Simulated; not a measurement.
# SbAs (honeycomb monolayer): band gap by G0W0 on PBEsol

How far does one-shot GW move the PBEsol gap of SbAs (honeycomb monolayer)?

Method: PBEsol, then G0W0 on it, plane waves, PAW.

## 1. The structure

The cell holds 2 atoms: 1 As and 1 Sb. Cell: a = 3.773 Å, b = 3.773 Å, c = 26.200 Å, α = 90.0°, β = 90.0°, γ = 120.0°. Vacuum lies along c.

The structure was relaxed with PBEsol-D3(BJ). The runs that relaxed it are not among those shown. Spin-orbit coupling is left out unless a step names it. The Coulomb interaction is cut off across the vacuum.

## 2. The PBEsol band structure

The cheap functional maps the bands first; the places of the edges decide which points the dearer methods must see.

This step: DFT, PBEsol, plane waves, PAW; PAW set soft_1.

Contents of input.yaml:

```yaml
crystal:
  lattice:
    - [3.7728062046, 0.0, 0.0]
    - [-1.8864031023, 3.2673460168, 0.0]
    - [0.0, 0.0, 26.2]
  atoms:
    - { symbol: As, position: [0.3333333333, 0.6666666667, 0.5288420073] }
    - { symbol: Sb, position: [0.6666666667, 0.3333333333, 0.4711579927] }
  periodic: [true, true, false]
kpoints:
  mp_grid: { grid: [6, 6, 1] }
  band_path:
    path:
      - [0, 0, 0]
      - [0.5, 0, 0]
      - [0.3333333333333, 0.3333333333333, 0]
      - [0, 0, 0]
    npoints: 10
hamiltonian:
  xc: pbesol
  pseudopotentials: { kind: paw, paw: { folder: soft_1 }, xc_functional: pbe }
scf:
  occupations: { method: fermi_dirac, width: 0.02 }
  n_extra_bands: 4
output:
  eigenvalues: true
  write_density: true
  write_potential: true
  elf: true
  volumetric_format: npy
```

On the command line:

```console
$ dft run input.yaml --threads 8 --pin off --max-ram 17510MiB --backend cpu --events-out ev --progress --plain --runs-dir out
```

Numbers of over 12 decimals in the logs are rounded to 6 here.

The log of the run:

```text
scf.n_extra_bands = 4 over 15 filled bands (N_el = 30.0): the run solves 19 bands
Engine: dft, aarch64-unknown-linux-gnu
Pseudopotentials: kind: paw
Pseudopotential: As, paw, valence charge 15, recommended cutoff 420 eV (normal), soft_1/As.paw
Pseudopotential: Sb, paw, valence charge 15, recommended cutoff 420 eV (normal), soft_1/Sb.paw
Functional definition: PBEsol
  exchange = pbesol_x
  correlation = pbesol_c
Crystal: 2 atoms, lattice volume = 322.969 Å³
Basis set: ecut = 420 eV, 6315 PW (Γ)
Bands: 19, of which v1, the nominal top of the filled ones, is band 15 counted from 1 (14 counted from 0)
Symmetry: 6 space group operations
Space group: P3m1 (ITA 156), of the structure as read, at distance tolerance 6.9e-5 Å
k-points: 7 of 36 (time reversal used)
Non-local potential: As, projectors of the file, l = 0: 2, l = 1: 2, l = 2: 3, l = 3: 1
Non-local potential: Sb, projectors of the file, l = 0: 2, l = 1: 2, l = 2: 2, l = 3: 1
PAW form: soft (Blöchl's): semilocal exchange-correlation on the pseudo side does not see the compensation charge
PAW frozen core: As, regenerated for the run's functional, and the local potential with it (the file was generated under x = pbe(κ = 0.804, μ = 0.219515), c = pbe(β = 0.066725))
PAW frozen core: Sb, regenerated for the run's functional, and the local potential with it (the file was generated under x = pbe(κ = 0.804, μ = 0.219515), c = pbe(β = 0.066725))
PAW one-centre angular grid: As, 590 points (default); XC on 64 Gauss nodes
PAW one-centre angular grid: Sb, 590 points (default); XC on 64 Gauss nodes
Initial density: superposition of atomic densities (neutral atoms: chi_scale 0, normalization atom)
Initial wavefunctions: pseudopotential atomic-orbital guess
Functional: x = pbesol(κ = 0.804, μ = 0.123457), c = pbesol(β = 0.046)
iter 1 solved again at ethr=2.38e-3 eV; its pass at ethr=3.10e-3 eV (dr2=7.15e-1 eV) is discarded
SCF iter   1: F=—  HF=-11221.007795 eV  |F-HF|=—  |Δ(HF+E_count)|=         —  Δρ=1.07e-2  dr2=7.32e-1  ethr=2.38e-3  ⟨swp⟩=1.0  Hψ=1204  notcnv=0
preconditioner: auto → none  [insulator: Δε(μ)=1.550 eV  Ē_g=8.997 eV  σ=0.020 eV  W_gap=1.00  n_scr=14 (ndim 8)  ℏωp=6.5 eV  f_vac=0.772  D(μ)=0.00/eV (n_scr^D=0)  ε∞_Penn≈1.5]
SCF iter   2: F=—  HF=-11221.360717 eV  |F-HF|=—  |Δ(HF+E_count)|=   3.53e-1  Δρ=1.10e-2  dr2=4.37e0  ethr=2.38e-3  ⟨swp⟩=4.9  Hψ=434  notcnv=0  recentre
SCF iter   3: F=—  HF=-11220.934552 eV  |F-HF|=—  |Δ(HF+E_count)|=   4.26e-1  Δρ=7.28e-3  dr2=3.83e-1  ethr=2.38e-3  ⟨swp⟩=4.7  Hψ=415  notcnv=0
SCF iter   4: F=—  HF=-11220.884490 eV  |F-HF|=—  |Δ(HF+E_count)|=   5.01e-2  Δρ=3.98e-3  dr2=4.09e-2  ethr=1.28e-3  ⟨swp⟩=2.9  Hψ=292  notcnv=0
SCF iter   5: F=—  HF=-11220.877439 eV  |F-HF|=—  |Δ(HF+E_count)|=   7.05e-3  Δρ=5.29e-4  dr2=3.08e-3  ethr=1.36e-4  ⟨swp⟩=4.0  Hψ=251  notcnv=0
SCF iter   6: F=—  HF=-11220.877008 eV  |F-HF|=—  |Δ(HF+E_count)|=   4.31e-4  Δρ=2.67e-4  dr2=8.02e-5  ethr=1.03e-5  ⟨swp⟩=3.0  Hψ=223  notcnv=0
SCF iter   7: F=—  HF=-11220.877029 eV  |F-HF|=—  |Δ(HF+E_count)|=   2.08e-5  Δρ=8.39e-5  dr2=1.61e-5  ethr=2.67e-7  ⟨swp⟩=3.6  Hψ=296  notcnv=0
SCF iter   8: F=—  HF=-11220.877028 eV  |F-HF|=—  |Δ(HF+E_count)|=   3.03e-7  Δρ=8.44e-6  dr2=2.53e-7  ethr=5.37e-8  ⟨swp⟩=2.9  Hψ=178  notcnv=0
SCF iter   9: F=-11220.877028 eV  HF=-11220.877028 eV  |F-HF|=1.51e-10  |Δ(HF+E_count)|=   2.38e-8  Δρ=2.83e-6  dr2=1.83e-8  ethr=3.33e-10  ⟨swp⟩=7.1  Hψ=532  notcnv=0
SCF 1 converged in 9 iterations: F = -11220.877028 eV  dr2 = 1.83e-8
  greatest PAW one-centre occupation: 0.999 electrons in one spin orbital (limit 2), on the As atom at site 0 (counted from 0), in its partial waves of l = 2
NSCF: frozen V_eff on 31 k-points
WARN: The output density's exchange-correlation potential varies sharply where the density is thin. Do not read a vacuum level from v_tot or v_xc, or from such a field of the output density. On a cell that repeats whose density bears no net charge and no dipole along the vacuum's axis use v_es (v_loc + v_h of the components); under efield.dipole_correction with no amplitude use v_es + v_field, which holds any externa [...]
SCF converged after 9 iterations
Free energy (F): -11220.877028 eV
Harris-Foulkes:  -11220.877028 eV  (|F-HF|=1.51e-10)
Internal energy: -11220.877028 eV  (E = F + TS)
E sigma→0 (E₀):  -11220.877028 eV
Fermi energy:    -4.377919 eV
--- Per-component energies (eV) ---
  E_band       = -836.783338
  E_kinetic    = 259.916400
  E_local      = -40075.527268  (includes V_loc(G=0)·N_el)
  E_nonlocal   = -0.242971
  E_hartree    = 19806.475166
  E_xc         = -167.331356
  E_vxc        = -163.262102  (∫ρ·V_xc dr)
  E_paw        = -6438.876386  (= ΣΔE_a)
  E_vpaw       = -470.618311  (= ΣTr[D̂ρ^β])
  E_aug_tail   = 0.000128  (compensation charges beyond the density's cutoff)
  E_ewald      = 15393.410973
  E_core_change = 1.298285  (= ΣΔE_core)
  E_smearing   = -0.000000  (= −TS)
  E_closure    = -0.000000  (closes the sum)
  Σ components = -11220.877028   (vs F -11220.877028, Δ=0.00e0)
--- Band table (eV; the first three rows and the last of 7) ---
  k-point 0: bands = [... 11 lower, -11.9793, -5.8651, -5.0194, -5.0194, -3.1340, -1.6431, -1.6431, -0.5611]
  k-point 1: bands = [... 11 lower, -11.9245, -7.1296, -5.7082, -5.6467, -2.9450, -1.2705 (-1.2705°), -1.1164, -0.1030]
  k-point 2: bands = [... 11 lower, -12.4317, -8.6232, -6.4888, -5.9566, -3.7144, -1.6315, -0.8599, 0.7355]
  k-point 6: bands = [... 11 lower, -13.6806, -9.2544, -7.2872, -6.8944, -3.5632, -1.3737, -0.6066, 2.2750]
  ° read free of the cell's end (the report's vacuum.weakly_bound_levels)
```

It took 2.1 s on 8 threads of Arm Neoverse V1, shared host; peak memory 0.63 GiB.

The column dr2 measures how far the density is from self-consistency, as an energy; F and HF (Harris–Foulkes) agree once it is small.

This step gave:

| Quantity | Value |
| --- | --- |
| filled bands | 15 |
| gap | 1.305 eV |
| valence top at | Γ |
| conduction bottom at | k = (0.000, 0.333, 0.000) |
| least direct gap | 1.885 eV |
| cell height | 26.2 Å |
| thickness between outer atoms | 1.511 Å |
| ionisation potential (top face) | 5.179 eV |
| electron affinity (top face) | 3.874 eV |

The gap is indirect, with the least direct gap 0.58 eV higher.

Electronic bands along the path, in eV, zero at the top of the highest nominally filled band:

```csv
point,band 12,band 13,band 14,band 15,band 16,band 17,band 18,band 19
Γ,-6.96,-0.85,0.00,0.00,1.89,3.38,3.38,4.46
halfway,-7.00,-3.13,-1.09,-0.66,1.48,3.87,4.12,5.23
M,-8.40,-3.45,-1.79,-1.72,1.65,2.71,4.10,5.51
halfway,-8.45,-3.69,-2.49,-1.68,2.06,3.35,3.70,6.03
K,-8.66,-4.23,-2.27,-1.88,1.46,3.65,4.41,7.29
halfway,-7.11,-3.16,-2.17,-0.62,2.39,3.17,4.28,5.57
Γ,-6.96,-0.85,0.00,0.00,1.89,3.38,3.38,4.46
```

The electronic bands as a text plot (rows in eV, shown from -8.0 to 4.5 only):

```
    4.2 |+      +++++++++++++++      ++++++++     +++++++++     +
    3.7 | ++++++++++++         ++++++++++++++              +++++
    3.2 |+++++        ++++        ++         ++     +++++++++++++
    2.6 |   ++            ++++++++             ++++++++++++++
    2.1 |+++  ++               ++++++        +++++           ++++
    1.6 |       ++++    +++++++      ++++++++
    1.1 |           ++++
    0.6 |
    0.0 |***                                                 ****
   -0.5 | **********                                ************
   -1.0 |*****  ********                       *****     ********
   -1.5 |           ********************   ****       ***  **
   -2.0 |     **            ******      ***         **   **
   -2.5 |       **                *******  **     **  ***
   -3.1 |         **                         *********
   -3.6 |           *****************        *****
   -4.1 |                            ********
   -4.6 |
   -5.1 |
   -5.7 |
   -6.2 |
   -6.7 |*********                                    ***********
   -7.2 |         ****                            ****
   -7.7 |             ****                     ***
         Γ                   M           K                      Γ
```

Valence density in the ca plane at fractional y = 0.333, with atoms of Sb within 0.2 Å of it. It is the smooth field of the valence electrons, not physical close to the nuclei.

Values in units of 1e0 e/Å³, 6 rows by 16 columns, each cell a mean:
```
0.0 0.0 0.0 0.0 0.0 0.0 0.3 1.3 0.3 0.1 0.0 0.0 0.0 0.0 0.0 0.0
0.0 0.0 0.0 0.0 0.0 0.0 1.2 8.7 0.7 0.1 0.0 0.0 0.0 0.0 0.0 0.0
0.0 0.0 0.0 0.0 0.0 0.0 0.9 6.1 0.6 0.1 0.0 0.0 0.0 0.0 0.0 0.0
0.0 0.0 0.0 0.0 0.0 0.0 0.2 0.6 0.3 0.1 0.0 0.0 0.0 0.0 0.0 0.0
0.0 0.0 0.0 0.0 0.0 0.0 0.1 0.1 0.3 0.2 0.0 0.0 0.0 0.0 0.0 0.0
0.0 0.0 0.0 0.0 0.0 0.0 0.1 0.2 0.3 0.2 0.0 0.0 0.0 0.0 0.0 0.0
```
Columns run along c (16.0 Å, from fractional 0.19 to 0.81 of the cell), rows up along a (3.8 Å). Atoms in or near the plane, at fractional coordinates: Sb at (0.47, 0.67).

ELF in the ca plane at fractional y = 0.333, with atoms of Sb within 0.2 Å of it. It is the smooth field of the valence electrons, not physical close to the nuclei.

Ten even steps from '0' (0.00) to '9' (0.86), each cell a mean:
```
00000000000002468865445654321000000000000000
00000000000024799853223442100000000000000000
00000000000136899741012331000000000000000000
00000000000136899741002331000000000000000000
00000000000024799853123432100000000000000000
00000000000002478865445654321000000000000000
00000000000000124555456666653200000000000000
00000000000000000112345667775310000000000000
00000000000000000112245667776310000000000000
00000000000000123454456666654210000000000000
```
Columns run along c (16.0 Å, from fractional 0.19 to 0.81 of the cell), rows up along a (3.8 Å). Atoms in or near the plane, at fractional coordinates: Sb at (0.47, 0.67).

[end of part 1 of 2]

[Paths, hosts, dates, memory and timing lines, banners, echoed tables and standing remarks are left out of the program output.]

[Logs are printed without paths, hosts, clocks, repeated set-up lines and the standing remarks that a program may print on its own settings, such as how far it seeks lower states.]

[Runs of the session that timed out or met a known fault of the program may be left out.]

[Cells called generated may have been cut or substituted from an entry of the Crystallography Open Database or the Materials Project.]

[Hosts, paths, dates, database ids (printed as entryN), source tags and the programs' standing remarks are cut or masked in the printed files.]
